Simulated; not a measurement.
## Quasiparticle gap of WSO (2H monolayer (Janus))

How far does one-shot GW move the PBE gap of WSO (2H monolayer (Janus))?

Main program and level: unnamed code; PBE, then G0W0 on it, plane waves, PAW.

This is a report of a sequence of runs, with most program output left out.

### 1. Set-up

The cell holds 3 atoms: 1 W, 1 O and 1 S. Its edges and angles: a = 3.005 Å, b = 3.005 Å, c = 28.800 Å, α = 90.0°, β = 90.0°, γ = 120.0°. Vacuum lies along c.

The structure was relaxed with PBE. The runs that relaxed it are not among those shown. Spin-orbit coupling is left out unless a step names it. The Coulomb interaction is cut off across the vacuum.

### 2. The PBE band structure

Levels along a band path, at the cheap level, show where the edges lie and whether the meshes to come will hold them.

This step: DFT, PBE, plane waves, PAW; PAW set soft_1.

Contents of input.yaml:

```yaml
crystal:
  lattice:
    - [3.0054232082, 0.0, 0.0]
    - [-1.5027116041, 2.6027728474, 0.0]
    - [0.0, 0.0, 28.8]
  atoms:
    - { symbol: W, position: [0.3333333333, 0.6666666667, 0.5081420806] }
    - { symbol: O, position: [0.6666666667, 0.3333333333, 0.5486219072] }
    - { symbol: S, position: [0.6666666667, 0.3333333333, 0.4513780928] }
  periodic: [true, true, false]
kpoints:
  mp_grid: { grid: [9, 9, 1] }
  band_path:
    path:
      - [0, 0, 0]
      - [0.5, 0, 0]
      - [0.3333333333333, 0.3333333333333, 0]
      - [0, 0, 0]
    npoints: 10
hamiltonian:
  xc: pbe
  pseudopotentials: { kind: paw, paw: { folder: soft_1 } }
scf:
  occupations: { method: fermi_dirac, width: 0.02 }
  n_extra_bands: 5
output:
  eigenvalues: true
  write_density: true
  write_potential: true
  elf: true
  volumetric_format: npy
```

Command:

```
dft run input.yaml --threads 4 --pin off --max-ram 17510MiB --backend cpu --events-out ev --progress --plain --runs-dir out
```

It took 2.7 s on 4 threads of Intel Xeon 6975P-C (Granite Rapids), shared host; peak memory 0.5 GiB; 9.3 s of CPU time.

Numbers from this step:

```yaml
filled_bands: 13
gap: 1.553 eV
valence_top_at: Γ
conduction_bottom_at: K
least_direct_gap: 2.327 eV
cell_height: 28.80 Å
thickness_between_outer_atoms: 2.801 Å
ionisation_potential_top_face: 6.420 eV
electron_affinity_top_face: 4.867 eV
```

The gap is indirect, with the least direct gap 0.77 eV higher.

Electronic bands along the path, in eV, zero at the top of the highest nominally filled band:

```csv
point,band 10,band 11,band 12,band 13,band 14,band 15,band 16,band 17
Γ,-3.49,-2.23,-2.23,0.00,2.34,2.34,2.86,2.86
halfway,-4.60,-2.90,-2.62,-1.19,1.95,2.32,2.93,3.95
M,-5.12,-3.02,-2.33,-1.34,2.52,2.99,3.55,4.61
halfway,-4.65,-3.66,-3.06,-1.07,2.09,3.07,4.01,4.12
K,-5.03,-4.21,-3.21,-0.95,1.55,3.13,3.99,4.74
halfway,-4.44,-3.37,-2.64,-1.25,1.79,2.64,2.93,4.15
Γ,-3.49,-2.23,-2.23,0.00,2.34,2.34,2.86,2.86
```

Electrostatic potential energy in the ca plane at fractional y = 0.333, with atoms of O and S within 0.2 Å of it. With pseudopotentials it is smooth inside the atoms' cores, unlike the true potential.

Ten even steps from '0' (-43 eV) to '9' (1 eV), each cell a mean:
```
99999999999999999863257767767999999999999999
99999999999999999710006787201699999999999999
99999999999999999600005787100599999999999999
99999999999999999720016777301799999999999999
99999999999999999864367666778999999999999999
99999999999999999988876434689999999999999999
99999999999999999998886423689999999999999999
99999999999999999988777545789999999999999999
```
Columns run along c (16.0 Å, from fractional 0.20 to 0.76 of the cell; values clipped at the 3rd and 97th percentile), rows up along a (3.0 Å). Atoms in or near the plane, at fractional coordinates: O at (0.55, 0.67), S at (0.45, 0.67).

Valence density in the ca plane at fractional y = 0.333, with atoms of O and S within 0.2 Å of it. It is the smooth field of the valence electrons, not physical close to the nuclei.

Ten steps, logarithmic in the rise over the least value, from '0' (0.0 e/Å³) to '9' (6.9 e/Å³), each cell a mean:
```
00000000000013455544445654200000000000000000
00000000000024555654347986310000000000000000
00000000000024653554358997410000000000000000
00000000000024555654346886310000000000000000
00000000000012455544445553100000000000000000
00000000000001233444554321000000000000000000
00000000000001123335654211000000000000000000
00000000000001234444554331000000000000000000
```
Columns run along c (16.0 Å, from fractional 0.25 to 0.81 of the cell), rows up along a (3.0 Å). Atoms in or near the plane, at fractional coordinates: O at (0.55, 0.67), S at (0.45, 0.67).

### 3. One-shot GW

Now the one-shot GW correction: screening in the RPA, then the self-energy of the levels asked for. This step takes PAW set soft_1 files.

This step: G0W0 on PBE, plane waves, PAW; PAW set soft_1.

input.yaml, the sections that differ from step 2:

```yaml
kpoints:
  mp_grid: { grid: [6, 6, 1] }
scf:
  occupations: { method: fixed }
  convergence: { dr2_threshold: 1.0e-10 }
gw:
  n_empty_bands: 436
  ecut_chi: 90.0
  qp_bands: [v2, c2]
  qp_kpoints: band_edges
  screening: { model: contour_deformation }
# crystal, hamiltonian: as in step 2
# output: removed
```

Run time: 93 s. Hardware: 4 threads; peak memory 3.5 GiB; 5.4 min of CPU time.

This step gave:

| Item | Value |
| --- | --- |
| bands summed | 449 |
| plane waves in the screening matrix | 447 |
| q-points in the mesh | 36 |
| G0W0 gap on the mesh | 2.393 eV |
| k of the valence top | 0, 0, 0 |
| k of the conduction bottom | 0.3333, 0.3333, 0 |
| starting gap on the mesh | 1.553 eV |
| Z at the valence top | 0.7346 |
| Z at the conduction bottom | 0.7397 |
| least direct G0W0 gap on the computed points | 3.358 eV |

The gap on the mesh goes from 1.55 eV to 2.39 eV, a correction of +0.84 eV. Between the two edge states, bare exchange in place of the xc potential would open the gap by 5.83 eV, and correlation takes back 4.99 eV.

Limits: finite bands, cutoff and mesh; coarse mesh for a sheet; no spin-orbit coupling. v1 is the top filled band, c1 the lowest empty one. Levels before and after the correction, in eV, zero at the valence-band top of each column:

```csv
,conduction bottom,valence top
Kohn-Sham,1.55,0.00
G0W0,2.39,0.00
```

```csv
,level,occupation,energy (eV)
Kohn-Sham,Γ v2,2,-2.226
Kohn-Sham,Γ v1,2,0.000
Kohn-Sham,Γ c1-c2,0,2.338
Kohn-Sham,(0.333 0.333 0) v2,2,-3.207
Kohn-Sham,(0.333 0.333 0) v1,2,-0.946
Kohn-Sham,(0.333 0.333 0) c1,0,1.553
Kohn-Sham,(0.333 0.333 0) c2,0,3.133
G0W0,Γ v2,2,-2.381
G0W0,Γ v1,2,0.000
G0W0,Γ c1-c2,0,3.358
G0W0,(0.333 0.333 0) v2,2,-3.443
G0W0,(0.333 0.333 0) v1,2,-1.031
G0W0,(0.333 0.333 0) c1,0,2.393
G0W0,(0.333 0.333 0) c2,0,4.107
```

The parts of the quasiparticle energy at the two band edges (eV; QP = start + Σx + Σc − Vxc):

```csv
run,edge,start,Σx,Σc,Vxc,Z,QP
G0W0,valence top,-5.61,-20.78,1.28,-19.30,0.73,-5.82
G0W0,conduction bottom,-4.06,-16.30,-3.71,-20.64,0.74,-3.42
```

### 4. What spin-orbit coupling does to the gap

The many-body steps leave out spin-orbit coupling, so its effect is taken from a two-component run, with twice the bands.

This step: DFT, PBE with spin-orbit coupling, plane waves, PAW; PAW set soft_1.

Contents of input.yaml:

```yaml
crystal:
  lattice:
    - [3.0054232082, 0.0, 0.0]
    - [-1.5027116041, 2.6027728474, 0.0]
    - [0.0, 0.0, 28.8]
  atoms:
    - { symbol: W, position: [0.3333333333, 0.6666666667, 0.5081420806] }
    - { symbol: O, position: [0.6666666667, 0.3333333333, 0.5486219072] }
    - { symbol: S, position: [0.6666666667, 0.3333333333, 0.4513780928] }
  periodic: [true, true, false]
kpoints:
  mp_grid: { grid: [9, 9, 1] }
  band_path:
    path:
      - [0, 0, 0]
      - [0.5, 0, 0]
      - [0.3333333333333, 0.3333333333333, 0]
      - [0, 0, 0]
    npoints: 10
hamiltonian:
  xc: pbe
  pseudopotentials: { kind: paw_fr, paw: { folder: soft_1 } }
scf:
  occupations: { method: fixed }
  n_extra_bands: 10
magnetization:
  noncollinear: true
  spin_orbit: true
output:
  eigenvalues: true
```

It took 13 s on 4 threads; peak memory 1 GiB.

Numbers from this step:

| Quantity | Value |
| --- | --- |
| filled bands | 26 |
| gap | 1.520 eV |
| valence top at | Γ |
| conduction bottom at | K |
| least direct gap | 2.183 eV |
| cell height | 28.80 Å |
| thickness between outer atoms | 2.801 Å |
| ionisation potential (top face) | 6.413 eV |
| electron affinity (top face) | 4.893 eV |

The gap stands −0.03 eV against PBE.

With spin-orbit coupling the PBE gap goes from 1.553 eV to 1.520 eV, a change of −0.033 eV, read at the same corners and edge points and on the mesh. Added to the G0W0 gap, 2.393 eV, it gives 2.360 eV.

### 5. Results

```json
{
 "PBE gap": "1.55 eV, indirect",
 "G0W0 gap on the mesh": "2.39 eV, from k = Γ to k = (0.333, 0.333, 0.000)",
 "with the spin-orbit change": "2.36 eV",
 "GW settings": "6×6×1 mesh, 436 empty bands, screening to 90 eV, PAW set soft_1 files",
 "known limits": "not at the basis limit; coarse mesh for a sheet"
}
```

**Reading.** G0W0 changes the gap by +0.84 eV, from 1.55 eV to 2.39 eV on the mesh: the valence edge shifts by −0.21 eV and the conduction edge by +0.63 eV on the run's own scale; in a sheet such absolute shifts are far from their band limit. Z is 0.73 and 0.74 at the edges, as usual for well-defined quasiparticles. The GW step took 93 s, about 34 times the 2.7 s of the PBE step. Bands and cutoff are finite, so the gap is not at the basis limit. The miss can reach some tenths of an eV and take either sign; the mesh is an error of its own. The mesh in the plane is coarse for a sheet; gap and any exciton binding can still move on denser ones.

[Paths, hosts, dates, memory and timing lines, banners, echoed tables and standing remarks are left out of the program output.]

[Logs are printed without paths, hosts, clocks, repeated set-up lines and the standing remarks that a program may print on its own settings, such as how far it seeks lower states.]

[Runs of the session that timed out or met a known fault of the program may be left out.]

[Cells called generated may have been cut or substituted from an entry of the Crystallography Open Database or the Materials Project.]

[Hosts, paths, dates, database ids (printed as entryN), source tags and the programs' standing remarks are cut or masked in the printed files.]
